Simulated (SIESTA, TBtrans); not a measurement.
# 7 layers of LiF(001) between ordered CoFe, Fe at both faces (100) leads (relaxed at zero bias, lead layers held): electron transport

Which level of theory is enough for the transmission of 7 layers of LiF(001) between ordered CoFe, Fe at both faces (100) leads (relaxed at zero bias, lead layers held)? The current runs along the third cell vector; the first and last atoms are layers of the leads.

Program: SIESTA 5.4.2 and TBtrans 5.4.2. Level of theory: PBE, numerical atomic orbitals (DZP), PseudoDojo norm-conserving files converted to PSML; other levels are named step by step, in the first sound run; inputs show where later runs differ. Results are calculated unless marked as measured.

## 1. Starting point

The cell holds 31 atoms: 8 Co, 9 Fe, 7 F and 7 Li. Its edges and angles: a = 2.857 Å, b = 2.857 Å, c = 39.656 Å, α = 90.0°, β = 90.0°, γ = 90.0°. Regions: left electrode layer, 6 atoms (3 Co and 3 Fe); scattering region, 19 atoms (2 Co, 3 Fe, 7 F and 7 Li); right electrode layer, 6 atoms (3 Co and 3 Fe). The structure's axis is c.

## 2. Relaxing the channel

Contact distances set the coupling to the leads, so they are relaxed before any transport step; the lead layers are held so that they stay copies of the electrode cell.

Input file RELAX.fdf:

```
SystemLabel RELAX
NumberOfAtoms 31
NumberOfSpecies 4
%block ChemicalSpeciesLabel
  1 27 Co
  2 26 Fe
  3 9 F
  4 3 Li
%endblock ChemicalSpeciesLabel
LatticeConstant 1.0 Ang
%block LatticeVectors
  2.857000 0.000000 0.000000
  0.000000 2.857000 0.000000
  0.000000 0.000000 39.656000
%endblock LatticeVectors
AtomicCoordinatesFormat Ang
%block AtomicCoordinatesAndAtomicSpecies
  0.000000 0.000000 0.714250 1
  1.428500 1.428500 2.142750 2
  0.000000 0.000000 3.571250 1
  1.428500 1.428500 4.999750 2
  0.000000 0.000000 6.428250 1
  1.428500 1.428500 7.856750 2
  0.000000 0.000000 9.285250 1
  1.428500 1.428500 10.713750 2
  1.428500 1.428500 12.963750 3
  0.000000 0.000000 12.963750 4
  0.000000 0.000000 15.013750 3
  1.428500 1.428500 15.013750 4
  1.428500 1.428500 17.063750 3
  0.000000 0.000000 17.063750 4
  0.000000 0.000000 19.113750 3
  1.428500 1.428500 19.113750 4
  1.428500 1.428500 21.163750 3
  0.000000 0.000000 21.163750 4
  0.000000 0.000000 23.213750 3
  1.428500 1.428500 23.213750 4
  1.428500 1.428500 25.263750 3
  0.000000 0.000000 25.263750 4
  1.428500 1.428500 27.513750 2
  0.000000 0.000000 28.942250 1
  1.428500 1.428500 30.370750 2
  0.000000 0.000000 31.799250 1
  1.428500 1.428500 33.227750 2
  0.000000 0.000000 34.656250 1
  1.428500 1.428500 36.084750 2
  0.000000 0.000000 37.513250 1
  1.428500 1.428500 38.941750 2
%endblock AtomicCoordinatesAndAtomicSpecies
%block DM.InitSpin
  1 1.80
  2 2.60
  3 1.80
  4 2.60
  5 1.80
  6 2.60
  7 1.80
  8 2.60
  23 2.60
  24 1.80
  25 2.60
  26 1.80
  27 2.60
  28 1.80
  29 2.60
  30 1.80
  31 2.60
%endblock DM.InitSpin
XC.Functional GGA
XC.Authors PBE
PAO.BasisSize DZP
PAO.EnergyShift 0.01 Ry
PAO.SplitNorm 0.15
Mesh.Cutoff 200 Ry
ElectronicTemperature 1200 K
Spin polarized
MaxSCFIterations 100
SCF.MustConverge false
SCF.DM.Tolerance 0.001
SCF.H.Tolerance 0.01 eV
SCF.Mixer.Method Pulay
SCF.Mixer.Weight 0.1
SCF.Mixer.History 8
WriteMullikenPop 1
PAO.Polarization.NonPerturbative true
%block kgrid.MonkhorstPack
  4 0 0 0.0
  0 4 0 0.0
  0 0 1 0.0
%endblock kgrid.MonkhorstPack
Diag.ParallelOverK true
MD.TypeOfRun Broyden
MD.Steps 14
MD.MaxForceTol 0.1 eV/Ang
MD.MaxDispl 0.15 Ang
Geometry.Must.Converge false
WriteForces true
WriteMDXmol true
%block Geometry.Constraints
  atom [1 -- 6]
  atom [26 -- 31]
%endblock Geometry.Constraints
```

On the command line:

```bash
$ OMP_NUM_THREADS=1 mpirun -n 4 siesta RELAX.fdf > relax.out
```

What it wrote:

```text
[set-up: chosen lines alone; mixer, timer, moment and ruler lines and repeats of a warning are left out throughout]
                           *  WELCOME TO SIESTA  *
reinit: Reading from file RELAX.fdf
reinit: System Label: RELAX
Semicore shell(s) with  8 electrons included in the valence for Co
Semicore shell(s) with  8 electrons included in the valence for Fe
Semicore shell(s) with  2 electrons included in the valence for Li
%block PAO.Basis                 # Define Basis set
# WARNING: This information might be incomplete!
Co                    5                    # Species label, number of l-shells
 n=3   0   1                         # n, l, Nzeta
   2.290
   1.000
 n=4   0   2                         # n, l, Nzeta
   6.393      4.640
   1.000      1.000
 n=3   1   1                         # n, l, Nzeta
   2.537
   1.000
 n=4   1   1                         # n, l, Nzeta
   6.393
   1.000
 n=3   2   2                         # n, l, Nzeta
   3.921      2.439
   1.000      1.000
Fe                    5                    # Species label, number of l-shells
 n=3   0   1                         # n, l, Nzeta
   2.379
   1.000
 n=4   0   2                         # n, l, Nzeta
   6.575      4.796
   1.000      1.000
 n=3   1   1                         # n, l, Nzeta
   2.635
   1.000
 n=4   1   1                         # n, l, Nzeta
   6.575
   1.000
 n=3   2   2                         # n, l, Nzeta
   4.098      2.575
   1.000      1.000
F                     3                    # Species label, number of l-shells
 n=2   0   2                         # n, l, Nzeta
   3.215      2.050
   1.000      1.000
 n=2   1   2                         # n, l, Nzeta
   3.929      2.489
   1.000      1.000
 n=3   2   1                         # n, l, Nzeta
   3.929
   1.000
Li                    3                    # Species label, number of l-shells
 n=1   0   1                         # n, l, Nzeta
   2.447
   1.000
 n=2   0   2                         # n, l, Nzeta
   8.986      6.783
   1.000      1.000
 n=2   1   1                         # n, l, Nzeta
   8.986
   1.000
%endblock PAO.Basis
siesta: System type = bulk
initatomlists: Number of atoms, orbitals, and projectors:     31   456   453
redata: Spin configuration                          = collinear
redata: Mesh Cutoff                                 =   200.0000 Ry
redata: Max. number of SCF Iter                     =      100
Total number of electrons:   350.000000
siesta: k-grid: Number of k-points = 11
  [ 1 -- 6 ]
  [ 26 -- 31 ]
                        Begin Broyden opt. move =      0
Attempting to read DM from file... Failed...
InitMesh: MESH = 30 x 30 x 360 = 324000
InitMesh: Mesh cutoff (required, used) =   200.000   227.766 Ry
[...]
iscf     Eharris(eV)        E_KS(eV)     FreeEng(eV)     dDmax    Ef(eV) dHmax(eV)
   scf:    1   -68021.477878   -69407.827856   -69408.577237  0.656477 -1.990080229.760128
   scf:    2   517606.476415   119227.223504   119226.852838 13.988164 -5.708896**********
   scf:    3     7888.258648   -62785.380258   -62786.259601 14.139374 -3.398226912.818822
   scf:    4   -66546.296509   -69753.953490   -69754.726711  0.730301 -3.265512167.040227
   scf:    5   -70045.445495   -69969.020977   -69969.659289  0.368630 -3.347387 85.852541
   scf:    6   -69888.079026   -70019.671285   -70020.181445  0.362716 -3.748698 74.955444
   scf:    7   -69997.351314   -70035.480375   -70035.969017  0.105499 -3.823857 50.485568
   scf:    8   -70083.260930   -70070.759185   -70071.250776  0.187162 -4.074774 21.350880
   scf:    9   -70009.461685   -70050.211997   -70050.725793  0.114327 -4.454154 51.305819
   scf:   10   -70065.675231   -70075.157155   -70075.653111  0.194752 -4.222422 13.798899
   scf:   11   -70053.278235   -70070.435070   -70070.973204  0.096860 -4.586059 31.784244
   scf:   12   -70072.579248   -70071.899689   -70072.401761  0.023560 -4.569693 28.840887
[... 118 or more further cycles, with the geometry moves between them ...]
   scf:    9   -70081.076210   -70081.074408   -70081.488656  0.001002 -5.074187  0.381132
   scf:   10   -70081.074321   -70081.074414   -70081.488658  0.000356 -5.073418  0.382356
   scf:   11   -70081.074299   -70081.074819   -70081.489285  0.001728 -5.058295  0.206686
   scf:   12   -70081.074878   -70081.075217   -70081.489686  0.000656 -5.054390  0.133787
   scf:   13   -70081.074727   -70081.075146   -70081.489556  0.000647 -5.044838  0.165046
   scf:   14   -70081.075168   -70081.075338   -70081.489805  0.000630 -5.044599  0.097438
   scf:   15   -70081.075055   -70081.075324   -70081.489809  0.000627 -5.044609  0.107705
   scf:   16   -70081.074828   -70081.075276   -70081.489787  0.000475 -5.044944  0.109753
   scf:   17   -70081.075401   -70081.075435   -70081.489929  0.000319 -5.044520  0.030401
   scf:   18   -70081.075479   -70081.075470   -70081.489940  0.000086 -5.044252  0.023460
   scf:   19   -70081.075499   -70081.075491   -70081.489945  0.000090 -5.044096  0.011909
   scf:   20   -70081.075527   -70081.075509   -70081.489948  0.000035 -5.044081  0.008644
SCF Convergence by DM+H criterion
max |DM_out - DM_in|         :     0.0000345272
max |H_out - H_in|      (eV) :     0.0086440446
SCF cycle converged after 20 iterations
[...]
siesta: E_KS(eV) =           -70081.0755
[...]
Max    0.093827    constrained
[...]
outcoor: Relaxed atomic coordinates (Ang):
[...]
siesta: Final energy (eV):
siesta:  Band Struct. =  -12241.178883
siesta:       Kinetic =   33006.529552
siesta:       Hartree =  169514.057809
siesta:         Edftu =       0.000000
siesta:       Eso     =       0.000000
siesta:    Ext. field =       0.000000
siesta:         Exch. =  -11259.377022
siesta:         Corr. =    -590.841494
siesta:     Bulk bias =       0.000000
siesta:   Exch.-corr. =  -11850.218515
siesta:  Ion-electron = -373712.322478
siesta:       Ion-ion =  112960.878122
siesta:       Ekinion =       0.000000
siesta: D3 dispersion =       0.000000
siesta:         Total =  -70081.075509
siesta:         Fermi =      -5.044081
siesta: Atomic forces (eV/Ang):
siesta:      1    0.000000    0.000000    0.013726
siesta:      2   -0.000000    0.000000   -0.021545
siesta:      3   -0.000000   -0.000000    0.003460
siesta:      4   -0.000000    0.000000   -0.036826
siesta:      5    0.000000   -0.000000    0.078187
siesta:      6   -0.000000   -0.000000   -0.150224
siesta:      7   -0.000000    0.000000   -0.091301
siesta:      8    0.000000   -0.000000   -0.069547
siesta:      9    0.000000   -0.000000   -0.046031
siesta:     10   -0.000000   -0.000000   -0.008692
siesta:     11    0.000000    0.000000    0.007836
siesta:     12    0.000000   -0.000000    0.048394
siesta:     13    0.000000    0.000000    0.009009
siesta:     14   -0.000000   -0.000000    0.000602
siesta:     15   -0.000000   -0.000000   -0.000380
siesta:     16    0.000000    0.000000    0.000282
siesta:     17    0.000000   -0.000000   -0.009942
siesta:     18   -0.000000   -0.000000   -0.000683
siesta:     19   -0.000000   -0.000000   -0.008586
siesta:     20    0.000000    0.000000   -0.048086
siesta:     21   -0.000000   -0.000000    0.042638
siesta:     22   -0.000000    0.000000    0.007944
siesta:     23   -0.000000   -0.000000    0.061923
siesta:     24   -0.000000    0.000000    0.093827
siesta:     25    0.000000   -0.000000    0.051780
siesta:     26    0.000000   -0.000000   -0.002877
siesta:     27   -0.000000    0.000000    0.056698
siesta:     28    0.000000   -0.000000   -0.002228
siesta:     29   -0.000000    0.000000    0.024844
siesta:     30    0.000000   -0.000000   -0.011865
siesta:     31    0.000000   -0.000000    0.004858
siesta: ----------------------------------------
siesta:    Tot   -0.000000   -0.000000   -0.002803
[...]
WARNING: BASIS_ENTHALPY and BASIS_HARRIS_ENTHALPY files are deprecated. They will be removed in future releases.
[...]
Mulliken Atomic Populations:
Atom #   charge [q] valence [e]      Sz [e]  Species
     1    -0.009229   17.009229    1.775082  Co
     2     0.009240   15.990760    2.979141  Fe
     3    -0.010439   17.010439    1.779404  Co
     4     0.011070   15.988930    2.990406  Fe
     5    -0.010787   17.010787    1.780153  Co
     6     0.025432   15.974568    2.987494  Fe
     7    -0.173642   17.173642    1.766173  Co
     8     0.315347   15.684653    3.145919  Fe
     9    -0.335847    7.335847    0.020907  F
    10     0.154813    2.845187   -0.028342  Li
    11    -0.390712    7.390712    0.000414  F
    12     0.418188    2.581812    0.004290  Li
    13    -0.392475    7.392475    0.000005  F
    14     0.384208    2.615792    0.001041  Li
    15    -0.391758    7.391758    0.000003  F
    16     0.392323    2.607677   -0.000127  Li
    17    -0.392466    7.392466    0.000005  F
    18     0.384222    2.615778    0.001046  Li
    19    -0.390719    7.390719    0.000415  F
    20     0.418154    2.581846    0.004322  Li
    21    -0.335919    7.335919    0.020977  F
    22     0.154562    2.845438   -0.028252  Li
    23     0.315685   15.684315    3.147739  Fe
    24    -0.173163   17.173163    1.765156  Co
    25     0.025610   15.974390    2.987620  Fe
    26    -0.012331   17.012331    1.781314  Co
    27     0.011847   15.988153    2.990445  Fe
    28    -0.010636   17.010636    1.780049  Co
    29     0.009414   15.990586    2.979367  Fe
    30    -0.009178   17.009178    1.775137  Co
    31     0.009188   15.990812    2.974148  Fe
-------------------------------------------
 Total    -0.000000               41.381449
[...]
Job completed
Job completed
```

The job ended after 9.3 min (4 MPI ranks of Arm Neoverse V2, shared host; peak memory 1.3 GiB).

Step by step:

| step | energy less that of the first step (eV) |
| --- | --- |
| 1 | 0.0000 |
| 2 | -0.0290 |
| 3 | -0.0655 |

The atoms that moved most (Å):

| atom | dx | dy | dz | length |
| --- | --- | --- | --- | --- |
| Fe8 | 0.000 | 0.000 | -0.058 | 0.058 |
| Fe23 | 0.000 | 0.000 | 0.057 | 0.057 |
| F21 | 0.000 | 0.000 | -0.026 | 0.026 |
| F9 | 0.000 | 0.000 | 0.026 | 0.026 |
| Co7 | 0.000 | 0.000 | 0.021 | 0.021 |
| Co24 | 0.000 | 0.000 | -0.019 | 0.019 |
| Li22 | 0.000 | 0.000 | 0.017 | 0.017 |
| Li10 | 0.000 | 0.000 | -0.017 | 0.017 |

Final coordinates:

```cif
data_structure
_symmetry_space_group_name_H-M 'P 1'
_symmetry_Int_Tables_number 1
_cell_length_a 2.8570
_cell_length_b 2.8570
_cell_length_c 39.6560
_cell_angle_alpha 90.000
_cell_angle_beta 90.000
_cell_angle_gamma 90.000
_cell_volume 323.69
loop_
_atom_site_label
_atom_site_type_symbol
_atom_site_fract_x
_atom_site_fract_y
_atom_site_fract_z
_atom_site_occupancy
Co1 Co 0.00000 0.00000 0.01801 1
Fe2 Fe 0.50000 0.50000 0.05403 1
Co3 Co 0.00000 0.00000 0.09006 1
Fe4 Fe 0.50000 0.50000 0.12608 1
Co5 Co 0.00000 0.00000 0.16210 1
Fe6 Fe 0.50000 0.50000 0.19812 1
Co7 Co 0.00000 0.00000 0.23467 1
Fe8 Fe 0.50000 0.50000 0.26871 1
F9 F 0.50000 0.50000 0.32756 1
Li10 Li 0.00000 0.00000 0.32646 1
F11 F 0.00000 0.00000 0.37862 1
Li12 Li 0.50000 0.50000 0.37873 1
F13 F 0.50000 0.50000 0.43030 1
Li14 Li 0.00000 0.00000 0.43030 1
F15 F 0.00000 0.00000 0.48199 1
Li16 Li 0.50000 0.50000 0.48199 1
F17 F 0.50000 0.50000 0.53368 1
Li18 Li 0.00000 0.00000 0.53367 1
F19 F 0.00000 0.00000 0.58536 1
Li20 Li 0.50000 0.50000 0.58525 1
F21 F 0.50000 0.50000 0.63641 1
Li22 Li 0.00000 0.00000 0.63751 1
Fe23 Fe 0.50000 0.50000 0.69526 1
Co24 Co 0.00000 0.00000 0.72935 1
Fe25 Fe 0.50000 0.50000 0.76615 1
Co26 Co 0.00000 0.00000 0.80188 1
Fe27 Fe 0.50000 0.50000 0.83790 1
Co28 Co 0.00000 0.00000 0.87392 1
Fe29 Fe 0.50000 0.50000 0.90994 1
Co30 Co 0.00000 0.00000 0.94597 1
Fe31 Fe 0.50000 0.50000 0.98199 1
```

Numbers from this step:

- free energy: -70081.4899 eV
- Fermi energy: -5.044 eV
- orbitals: 456
- largest force component on a free atom: 0.09383 eV/Å
- geometry steps: 4

Mulliken moment by element, in μB:

| element | atoms | mean | spread (r.m.s.) | least | largest |
| --- | --- | --- | --- | --- | --- |
| Co | 8 | 1.78 | 0.01 | 1.76 | 1.78 |
| Fe | 9 | 3.02 | 0.07 | 2.97 | 3.15 |
| F | 7 | 0.01 | 0.01 | 0.00 | 0.02 |
| Li | 7 | -0.01 | 0.01 | -0.03 | 0.00 |

The atoms farthest from the mean of their element:

| atom | x, y, z (Å) | Mulliken moment (μB) |
| --- | --- | --- |
| Fe23 | 1.43, 1.43, 27.57 | 3.15 |
| Fe8 | 1.43, 1.43, 10.66 | 3.15 |
| Fe31 | 1.43, 1.43, 38.94 | 2.97 |
| Fe2 | 1.43, 1.43, 2.14 | 2.98 |
| Fe29 | 1.43, 1.43, 36.08 | 2.98 |
| Fe6 | 1.43, 1.43, 7.86 | 2.99 |
| Fe25 | 1.43, 1.43, 30.38 | 2.99 |
| Fe27 | 1.43, 1.43, 33.23 | 2.99 |

The path lists 3 of the run's 4 geometries; the energy of the last one is missing from the table. From the first geometry to the last the energy changes by -0.0668 eV.

(Continued in part 2 of 5.)

[Logs are printed without paths, hosts, clocks, repeated set-up lines and the standing remarks that a program may print on its own settings, such as how far it seeks lower states.]

[Hosts, paths, dates, database ids (printed as entryN), source tags and the programs' standing remarks are cut or masked in the printed files.]

[The hand estimate by Mott's formula is printed only where it lies within 25 % of the full integral.]
